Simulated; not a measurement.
# 1T-CdCl2 bilayer (AA) in a perpendicular field, part 2 of 3

What dipole does a perpendicular field induce in the 1T-CdCl2 bilayer (AA), and does the gap follow? A positive field points along +c.

Plane-wave DFT, PBE-D3(BJ), built-in PAW (the session's first sound run).

So far, gap on the k-mesh (eV): step 2 (relaxing the slab) 3.76.

## (3) Single point, field 0, start network

A sawtooth potential applies the field, turning back in the middle of the vacuum. With the dipole correction the typed value is the field outside the slab. The induced dipole is small, so the SCF threshold is tight.

The cell differs from the one that the last finished run ended in (c 44.378 → 26.783 Å).

File input.yaml:

```yaml
crystal:
  lattice:
    - [3.8508037484, 0.0, 0.0]
    - [-1.9254018742, 3.3348938711, 0.0]
    - [0.0, 0.0, 26.7826936376]
  atoms:
    - { symbol: Cl, position: [0.6666666667, 0.3333333333, 0.3360378953] }
    - { symbol: Cd, position: [0.0, 0.0, 0.3903246486] }
    - { symbol: Cl, position: [0.3333333333, 0.6666666667, 0.4443091039] }
    - { symbol: Cl, position: [0.6666666667, 0.3333333333, 0.5556908961] }
    - { symbol: Cd, position: [0.0, 0.0, 0.6096753514] }
    - { symbol: Cl, position: [0.3333333333, 0.6666666667, 0.6639621047] }
kpoints:
  mp_grid: { grid: [12, 12, 1] }
  band_path:
    path: [[0, 0, 0], [0.5, 0, 0], [0.33333333, 0.33333333, 0], [0, 0, 0]]
    npoints: 16
hamiltonian:
  xc: pbe
  dispersion: d3bj
scf:
  occupations: { method: fermi_dirac, width: 0.02585 }
  convergence: { dr2_threshold: 1.0e-10 }
efield:
  axis: 3
  dipole_correction: true
  ramp_position: 0.97
  ramp_width: 0.06
  amplitude: 0
output:
  dos: { projected: true, e_range: [-6, 5] }
  bader: true
  write_potential: true
  write_density: true
  volumetric_format: npy
  elf: true
```

Run with:

```bash
$ dft run input.yaml --threads 4 --pin off --max-ram 6144MiB --backend cpu --events-out ev --progress --plain --runs-dir out
```

Numbers of over 12 decimals in the logs are rounded to 6 here.

What it wrote:

```text
[...]
Crystal: 6 atoms, lattice volume = 343.944 Å³
Basis set: ecut = 420 eV, 6749 PW (Γ)
Bands: 41, of which v1, the nominal top of the filled ones, is band 34 counted from 1 (33 counted from 0)
Symmetry: 6 space group operations
k-points: 19 of 144 (time reversal used)
[...]
SCF iter   1: F=—  HF=-20834.713543 eV  |F-HF|=—  |Δ(HF+E_count)|=         —  Δρ=3.81e-4  dr2=5.56e-4  ethr=1.77e-3  p=0.000 e·Å  D=5.99e-14 V/Å  ΔV_dip=-0.00 eV  dr2_dipole=1.80e-8  V_vac-E_F(+/−)=6.11/6.11 eV  ⟨swp⟩=13.1  Hψ=4346  notcnv=0
efield: sawtooth ramp at fractional position 0.9700 (set: `efield.ramp_position`, or a place that a band, a saddle search or an elastic batch's reference lends), width 0.0600; the density the first Hamiltonian is built on has a dipole p = 0.000 e·Å; the dipole correction subtracts the counter field D = 5.99e-14 V/Å, which shifts the + side's vacuum level by -0.00 eV against the − side's; the planar-averaged density in the ramp window peaks in size at 1.9e-6 e/Å³
[...]
SCF iter   2: F=—  HF=-20834.714965 eV  |F-HF|=—  |Δ(HF+E_count)|=   1.42e-3  Δρ=2.59e-4  dr2=3.09e-4  ethr=8.18e-7  p=-0.000 e·Å  D=-3.10e-5 V/Å  ΔV_dip=0.00 eV  dr2_dipole=1.62e-8  V_vac-E_F(+/−)=6.09/6.09 eV  ⟨swp⟩=3.1  Hψ=2059  notcnv=0  defer=49
[...]
SCF iter   9: F=-20834.715098 eV  HF=-20834.715098 eV  |F-HF|=8.73e-11  |Δ(HF+E_count)|=  8.73e-11  Δρ=9.55e-8  dr2=5.34e-11  ethr=1.00e-12  p=0.000 e·Å  D=6.04e-7 V/Å  ΔV_dip=-0.00 eV  dr2_dipole=9.74e-12  V_vac-E_F(+/−)=6.06/6.06 eV  ⟨swp⟩=15.0  Hψ=2763  notcnv=0
SCF 1 converged in 9 iterations: F = -20834.715098 eV  dr2 = 5.34e-11
[...]
NSCF: frozen V_eff on 49 k-points
efield: sawtooth ramp at fractional position 0.9700 (kept from the solve that this one continues, or follows in the run), width 0.0600; the density the first Hamiltonian is built on has a dipole p = 0.000 e·Å; the dipole correction subtracts the counter field D = 6.04e-7 V/Å, which shifts the + side's vacuum level by -0.00 eV against the − side's; the planar-averaged density in the ramp window peaks in size at 6.6e-8 e/Å³
WARN: The output density's exchange-correlation potential varies sharply where the density is thin. Do not read a vacuum level from v_tot or v_xc, or from such a field of the output density. On a cell that repeats whose density bears no net charge and no dipole along the vacuum's axis use v_es (v_loc + v_h of the components); under efield.dipole_correction with no amplitude use v_es + v_field, which holds any externa [...]
SCF converged after 9 iterations
Free energy (F): -20834.715098 eV
[...]
Internal energy: -20834.715098 eV  (E = F + TS)
E sigma→0 (E₀):  -20834.715098 eV
Fermi energy:    -0.948158 eV
Dipole field:    D = -0.000003 V/Å  (p = -0.000005 e·Å, saw-weighted, corrected)
Work function:   Φ+ = 6.0609 eV   Φ− = 6.0608 eV
Levels:          The Fermi level and band energies are counted from a zero that moves with the ramp; work functions are not
[...]
--- Band table (eV; the first three rows and the last of 19) ---
  k-point 0: bands = [... 30 lower, -2.9249, -2.9249, -2.8697, -2.8697, 0.8930, 1.4015, 3.3830, 3.4531, ... 3 higher]
  k-point 1: bands = [... 30 lower, -3.0460, -3.0202, -2.9371, -2.8759, 1.1090, 1.5404, 3.6183, 3.6875, ... 3 higher]
  k-point 2: bands = [... 30 lower, -3.3831, -3.0729, -2.9629, -2.8874, 1.5940, 1.8400, 4.1339, 4.2249, ... 3 higher]
  k-point 18: bands = [... 30 lower, -3.3305, -3.3305, -3.0255, -3.0255, 2.3711, 2.5542, 5.4824, 5.4825, ... 3 higher]
--- Bader charges: 6 sites ---
  site symbol  charge [e]  shift [e]
     0     Cl     -0.5663     0.0010
     1     Cd      1.1311     0.0021
     2     Cl     -0.5648     0.0011
     3     Cl     -0.5648     0.0011
     4     Cd      1.1311     0.0021
     5     Cl     -0.5663     0.0010
  estimated error of the sums over rays = 4.6e-4 e
```

Elapsed: 17 s, on 4 threads of AMD EPYC 7R13 (Zen 3), shared host; peak memory 0.92 GiB; 66 s of CPU time.

In the SCF lines HF is the Harris–Foulkes energy and dr2 the Hartree energy of the density residual, in eV; the loop may stop once dr2 is under the threshold and the program's other checks hold. Hψ counts applications of the Hamiltonian.

This step gave:

| Property | Result |
| --- | --- |
| dipole along the normal | -4.94e-6 e·Å |
| gap along the path | 3.763 eV |
| smallest direct gap along the path | 3.763 eV |
| ionisation energy, upper face | 7.982 eV |
| electron affinity, upper face | 4.220 eV |
| gap, the smaller of path and mesh | 3.763 eV |

Running mean over a fixed 2.5 Å (it still follows the layers) of the planar mean; the ramp of the sawtooth is left out. Electron's electrostatic potential energy less the Fermi level against z:

| z (Å) | electron's electrostatic potential energy less the Fermi level (eV) |
| --- | --- |
| 3.5 | 6.06 |
| 4.0 | 6.06 |
| 4.5 | 6.06 |
| 5.0 | 6.06 |
| 5.5 | 6.06 |
| 6.0 | 6.05 |
| 6.5 | 5.99 |
| 7.0 | 5.70 |
| 7.5 | 4.44 |
| 8.0 | 2.40 |
| 8.5 | 0.526 |
| 9.0 | -1.35 |
| 9.5 | -3.20 |
| 10.0 | -3.88 |
| 10.5 | -3.84 |
| 11.0 | -3.89 |
| 11.5 | -2.94 |
| 12.0 | -1.03 |
| 12.5 | 0.724 |
| 13.0 | 2.22 |
| 13.5 | 2.67 |
| 14.0 | 1.62 |
| 14.5 | 0.00112 |
| 15.0 | -1.89 |
| 15.5 | -3.55 |
| 16.0 | -3.89 |
| 16.5 | -3.85 |
| 17.0 | -3.76 |
| 17.5 | -2.46 |
| 18.0 | -0.494 |
| 18.5 | 1.30 |
| 19.0 | 3.31 |
| 19.5 | 5.15 |
| 20.0 | 5.89 |
| 20.5 | 6.03 |
| 21.0 | 6.05 |
| 21.5 | 6.06 |
| 22.0 | 6.06 |
| 22.5 | 6.06 |
| 23.0 | 6.06 |
| 23.5 | 6.06 |

The density of states has structure finer than the step of the table below, so its rows give means over 0.5 eV, whole bins alone (the curve runs from -6 to 3.84 eV). Peaks (eV: height): -5.06: 19.4, -4.70: 12.7, -3.99: 9.38, -3.27: 19.3, -2.39: 12.8, -2.06: 49.7, 3.18: 10.2.

Density of states against energy, zero at the Fermi level of the run, which the smearing sets inside the gap; means over each step:

energy (eV), density of states (states/eV a cell) and a bar:
```
     -5.5        0.0 
     -5.0        6.0 ##############
     -4.5        3.4 ########
     -4.0        4.6 ###########
     -3.5        7.6 ##################
     -3.0        7.7 ##################
     -2.5        6.8 ################
     -2.0       13.0 ##############################
     -1.5        0.0 
     -1.0        0.0 
     -0.5        0.0 
      0.0        0.0 
      0.5        0.0 
      1.0        0.0 
      1.5        0.0 
      2.0        0.2 
      2.5        0.7 ##
      3.0        5.6 #############
      3.5        1.4 ###
```

Projected DOS per atom over height of the atomic layer and energy from the Fermi level. Layers: Cl Cd Cl Cl Cd Cl from below.

Ten even steps from '0' (0.00 states/eV) to '9' (3.55 states/eV), each cell a mean:
```
000000
151151
010010
000000
000000
000000
000000
000000
000000
000000
000000
000000
101101
919919
403304
605506
404404
203302
101101
334433
000000
000000
```
Columns: height of the atomic layer (Å) from 9 to 17.8 (not evenly spaced); rows upwards: energy from the Fermi level (eV) from -5.96 to 3.76.

Electronic bands along the path, in eV, zero at the Fermi level of the run, which the smearing sets inside the gap:

| point | band 31 | band 32 | band 33 | band 34 | band 35 | band 36 | band 37 | band 38 |
| --- | --- | --- | --- | --- | --- | --- | --- | --- |
| Γ | -1.98 | -1.98 | -1.92 | -1.92 | 1.84 | 2.35 | 4.33 | 4.40 |
| halfway | -2.47 | -2.08 | -2.04 | -1.95 | 2.91 | 3.06 | 5.22 | 5.42 |
| M | -2.14 | -2.09 | -2.07 | -1.96 | 2.83 | 2.95 | 5.08 | 5.18 |
| halfway | -2.31 | -2.26 | -2.10 | -2.02 | 3.18 | 3.19 | 5.66 | 5.84 |
| K | -2.38 | -2.38 | -2.08 | -2.08 | 3.32 | 3.50 | 6.43 | 6.43 |
| halfway | -2.36 | -2.26 | -2.19 | -1.97 | 3.14 | 3.17 | 5.83 | 5.95 |
| Γ | -1.98 | -1.98 | -1.92 | -1.92 | 1.84 | 2.35 | 4.33 | 4.40 |

Valence density in the ca plane at fractional y = 0.000, with atoms of Cd within 0.2 Å of it. It is the smooth field of the valence electrons, not physical close to the nuclei.

Values in e/Å³, 6 rows by 16 columns, each cell a mean:
```
 0  0  0  0  0  0  0  0  6  5  0  0  0  0  8  4
 0  0  0  0  0  0  0  0  0  0  0  0  0  0  1  0
 0  0  0  0  0  0  0  0  0  0  0  0  0  0  0  0
 0  0  0  0  0  0  0  0  0  0  0  0  0  0  0  0
 0  0  0  0  0  0  0  0  1  1  0  0  0  0  1  1
 0  0  0  0  0  0  0  0  9  8  0  0  0  0 12  5
```
Columns run along c (16.0 Å, from fractional 0.06 to 0.66 of the cell), rows up along a (3.9 Å). Atoms in or near the plane, at fractional coordinates: Cd at (0.39, 0.00), Cd at (0.61, 0.00).

Electrostatic potential energy in the ca plane at fractional y = 0.000, with atoms of Cd within 0.2 Å of it. With pseudopotentials it is smooth inside the atoms' cores, unlike the true potential.

Values in eV, 6 rows by 16 columns, each cell a mean:
```
  5   5   5   5   5   5   4   0 -22 -20   1   4   4  -2 -24 -18
  5   5   5   5   5   5   4   2  -6  -5   2   4   4   1  -7  -4
  5   5   5   5   5   5   4   1   2   2   1   4   4   1   2   1
  5   5   5   5   5   5   4   1   1   1   1   4   4   1   1   1
  5   5   5   5   5   5   4   2 -11 -10   2   4   4   1 -13  -8
  5   5   5   5   5   5   4   0 -24 -22   1   4   4  -3 -25 -20
```
Columns run along c (16.0 Å, from fractional 0.06 to 0.66 of the cell; values clipped at the 3rd and 97th percentile), rows up along a (3.9 Å). Atoms in or near the plane, at fractional coordinates: Cd at (0.39, 0.00), Cd at (0.61, 0.00).

ELF in the ca plane at fractional y = 0.000, with atoms of Cd within 0.2 Å of it. It is the smooth field of the valence electrons, not physical close to the nuclei.

Ten even steps from '0' (0.00) to '9' (0.86), each cell a mean:
```
00000000000000000000014687420000000001368752
00000000000000000001112454211100000011245431
00000000000000000134421121124431002443112112
00000000000000002467763101267752004777410125
00000000000000012578885201478872015888620147
00000000000000002478875101478862005788520136
00000000000000001346642111146641003565211113
00000000000000000012211233112210001221123321
00000000000000000000013566410000000001256642
00000000000000000000014798521000000001479852
```
Columns run along c (16.0 Å, from fractional 0.06 to 0.66 of the cell), rows up along a (3.9 Å). Atoms in or near the plane, at fractional coordinates: Cd at (0.39, 0.00), Cd at (0.61, 0.00).

The gap is 3.76 eV, with the valence edge 7.98 eV and the conduction edge 4.22 eV under the upper vacuum level.

## (4) Single point, field 0.1 V/Å

Changes to input.yaml since step 3:

```diff
@@ -26,8 +26,6 @@
   dipole_correction: true
-  ramp_position: 0.97
-  ramp_width: 0.06
-  amplitude: 0
+  ramp_position: 0.9522
+  ramp_width: 0.0956
+  amplitude: 0.1
 output:
-  dos: { projected: true, e_range: [-6, 5] }
-  bader: true
   write_potential: true
@@ -35,2 +33 @@
   volumetric_format: npy
-  elf: true
```

What it wrote:

```text
[...]
Crystal: 6 atoms, lattice volume = 343.944 Å³
Basis set: ecut = 420 eV, 6749 PW (Γ)
Bands: 41, of which v1, the nominal top of the filled ones, is band 34 counted from 1 (33 counted from 0)
Symmetry: 6 space group operations
k-points: 19 of 144 (time reversal used)
[...]
k-point 0: bands = [... 30 lower, -2.9981, -2.9981, -2.7941, -2.7941, 0.8737, 1.4193, 3.3112, 3.5232, ... 3 higher]
  k-point 1: bands = [... 30 lower, -3.1108, -3.0080, -2.9387, -2.8026, 1.0867, 1.5613, 3.5439, 3.7593, ... 3 higher]
  k-point 2: bands = [... 30 lower, -3.3226, -3.0575, -3.0290, -2.8195, 1.5589, 1.8739, 4.0554, 4.2953, ... 3 higher]
  k-point 18: bands = [... 30 lower, -3.3635, -3.3522, -3.0107, -2.9843, 2.3290, 2.5955, 5.4417, 5.4708, ... 3 higher]
[key lines of the parts left out:]
SCF converged after 11 iterations
Free energy (F): -20834.717914 eV
Fermi energy:    -0.926311 eV
Dipole field:    D = 0.029639 V/Å  (p = 0.056336 e·Å, saw-weighted, corrected)
```

It took 10 s on 4 threads; peak memory 0.82 GiB.

The dipole is 0.0563 e·Å, and the gap 3.668 eV.

## (5) Single point, field -0.1 V/Å

Changes to input.yaml since step 4:

```diff
@@ -28,3 +28,3 @@
   ramp_width: 0.0956
-  amplitude: 0.1
+  amplitude: -0.1
 output:
```

What it wrote:

```text
[...]
Crystal: 6 atoms, lattice volume = 343.944 Å³
Basis set: ecut = 420 eV, 6749 PW (Γ)
Bands: 41, of which v1, the nominal top of the filled ones, is band 34 counted from 1 (33 counted from 0)
Symmetry: 6 space group operations
k-points: 19 of 144 (time reversal used)
[...]
k-point 0: bands = [... 30 lower, -2.9981, -2.9981, -2.7941, -2.7941, 0.8737, 1.4193, 3.3112, 3.5232, ... 3 higher]
  k-point 1: bands = [... 30 lower, -3.1108, -3.0080, -2.9387, -2.8026, 1.0867, 1.5613, 3.5439, 3.7593, ... 3 higher]
  k-point 2: bands = [... 30 lower, -3.3226, -3.0575, -3.0290, -2.8195, 1.5589, 1.8739, 4.0554, 4.2953, ... 3 higher]
  k-point 18: bands = [... 30 lower, -3.3635, -3.3522, -3.0107, -2.9843, 2.3290, 2.5955, 5.4417, 5.4708, ... 3 higher]
[key lines of the parts left out:]
SCF converged after 11 iterations
Free energy (F): -20834.717914 eV
Fermi energy:    -0.926311 eV
Dipole field:    D = -0.029639 V/Å  (p = -0.056336 e·Å, saw-weighted, corrected)
```

Wall time 10 s (4 threads); peak memory 0.82 GiB; 40 s of CPU time.

The dipole is -0.0563 e·Å, and the gap 3.668 eV.

## (6) Single point, field 0.2 V/Å

Changes to input.yaml since step 5:

```diff
@@ -28,3 +28,3 @@
   ramp_width: 0.0956
-  amplitude: -0.1
+  amplitude: 0.2
 output:
```

What it wrote:

```text
[...]
Crystal: 6 atoms, lattice volume = 343.944 Å³
Basis set: ecut = 420 eV, 6749 PW (Γ)
Bands: 41, of which v1, the nominal top of the filled ones, is band 34 counted from 1 (33 counted from 0)
Symmetry: 6 space group operations
k-points: 19 of 144 (time reversal used)
[...]
k-point 0: bands = [... 30 lower, -3.0886, -3.0886, -2.6945, -2.6945, 0.8222, 1.4663, 3.2103, 3.6182, ... 3 higher]
  k-point 1: bands = [... 30 lower, -3.1250, -3.0987, -2.8405, -2.7039, 1.0292, 1.6145, 3.4381, 3.8554, ... 3 higher]
  k-point 2: bands = [... 30 lower, -3.2320, -3.1199, -3.0146, -2.7229, 1.4825, 1.9465, 3.9240, 4.3623, ... 3 higher]
  k-point 18: bands = [... 30 lower, -3.4351, -3.4083, -2.9560, -2.9074, 2.2471, 2.6755, 5.3690, 5.4142, ... 3 higher]
[key lines of the parts left out:]
SCF converged after 11 iterations
Free energy (F): -20834.726365 eV
Fermi energy:    -0.904130 eV
Dipole field:    D = 0.059285 V/Å  (p = 0.112687 e·Å, saw-weighted, corrected)
```

Run time: 11 s. Hardware: 4 threads; peak memory 0.81 GiB; 42 s of CPU time.

The dipole is 0.113 e·Å, and the gap 3.517 eV.

## (7) Atoms held, field -0.2 V/Å

Changes to input.yaml since step 6:

```diff
@@ -28,3 +28,3 @@
   ramp_width: 0.0956
-  amplitude: 0.2
+  amplitude: -0.2
 output:
```

What it wrote:

```text
[...]
Crystal: 6 atoms, lattice volume = 343.944 Å³
Basis set: ecut = 420 eV, 6749 PW (Γ)
Bands: 41, of which v1, the nominal top of the filled ones, is band 34 counted from 1 (33 counted from 0)
Symmetry: 6 space group operations
k-points: 19 of 144 (time reversal used)
[...]
k-point 0: bands = [... 30 lower, -3.0886, -3.0886, -2.6945, -2.6945, 0.8222, 1.4663, 3.2103, 3.6182, ... 3 higher]
  k-point 1: bands = [... 30 lower, -3.1250, -3.0987, -2.8405, -2.7039, 1.0292, 1.6145, 3.4381, 3.8554, ... 3 higher]
  k-point 2: bands = [... 30 lower, -3.2320, -3.1199, -3.0146, -2.7229, 1.4825, 1.9465, 3.9240, 4.3623, ... 3 higher]
  k-point 18: bands = [... 30 lower, -3.4351, -3.4083, -2.9560, -2.9074, 2.2471, 2.6755, 5.3690, 5.4142, ... 3 higher]
[key lines of the parts left out:]
SCF converged after 11 iterations
Free energy (F): -20834.726365 eV
Fermi energy:    -0.904130 eV
Dipole field:    D = -0.059285 V/Å  (p = -0.112687 e·Å, saw-weighted, corrected)
```

Elapsed: 11 s, on 4 threads; peak memory 0.82 GiB.

The dipole is -0.113 e·Å, and the gap 3.517 eV.

## (8) Atoms held, field 0.35 V/Å

Changes to input.yaml since step 7:

```diff
@@ -26,6 +26,8 @@
   dipole_correction: true
-  ramp_position: 0.9522
-  ramp_width: 0.0956
-  amplitude: -0.2
+  ramp_position: 0.9303
+  ramp_width: 0.1393
+  amplitude: 0.35
 output:
+  dos: { projected: true, e_range: [-6, 5] }
+  bader: true
   write_potential: true
@@ -33 +35,2 @@
   volumetric_format: npy
+  elf: true
```

What it wrote:

```text
[...]
Crystal: 6 atoms, lattice volume = 343.944 Å³
Basis set: ecut = 420 eV, 6749 PW (Γ)
Bands: 41, of which v1, the nominal top of the filled ones, is band 34 counted from 1 (33 counted from 0)
Symmetry: 6 space group operations
k-points: 19 of 144 (time reversal used)
[...]
k-point 18: bands = [... 30 lower, -3.5679, -3.5143, -2.8448, -2.7668, 2.1082, 2.8097, 5.2346, 5.2909, ... 3 higher]
--- Bader charges: 6 sites ---
  site symbol  charge [e]  shift [e]
     0     Cl     -0.5797     0.0010
     1     Cd      1.1308     0.0021
     2     Cl     -0.5545     0.0011
     3     Cl     -0.5749     0.0010
     4     Cd      1.1310     0.0021
     5     Cl     -0.5526     0.0010
  estimated error of the sums over rays = 4.3e-4 e
[key lines of the parts left out:]
SCF converged after 11 iterations
Free energy (F): -20834.749611 eV
Fermi energy:    -0.884965 eV
Dipole field:    D = 0.103787 V/Å  (p = 0.197274 e·Å, saw-weighted, corrected)
```

Wall time 18 s (4 threads); peak memory 0.9 GiB; 71 s of CPU time.

The dipole is 0.197 e·Å, and the gap 3.249 eV.

(Part 2 of 3 ends here.)

[Logs are printed without paths, hosts, clocks, repeated set-up lines and the standing remarks that a program may print on its own settings, such as how far it seeks lower states.]

[Hosts, paths, dates, database ids (printed as entryN), source tags and the programs' standing remarks are cut or masked in the printed files.]

[Maps of the electrostatic potential energy from the program leave out the sawtooth potential of an applied field or a dipole correction, so their vacuum need not be flat; planar profiles and work functions include it.]

[The density of states shown here was stored with 400 of the rows of the run's finer table, so its peaks can read low, often by over a quarter, or be missed, and its means over a window can be off by a tenth or more.]
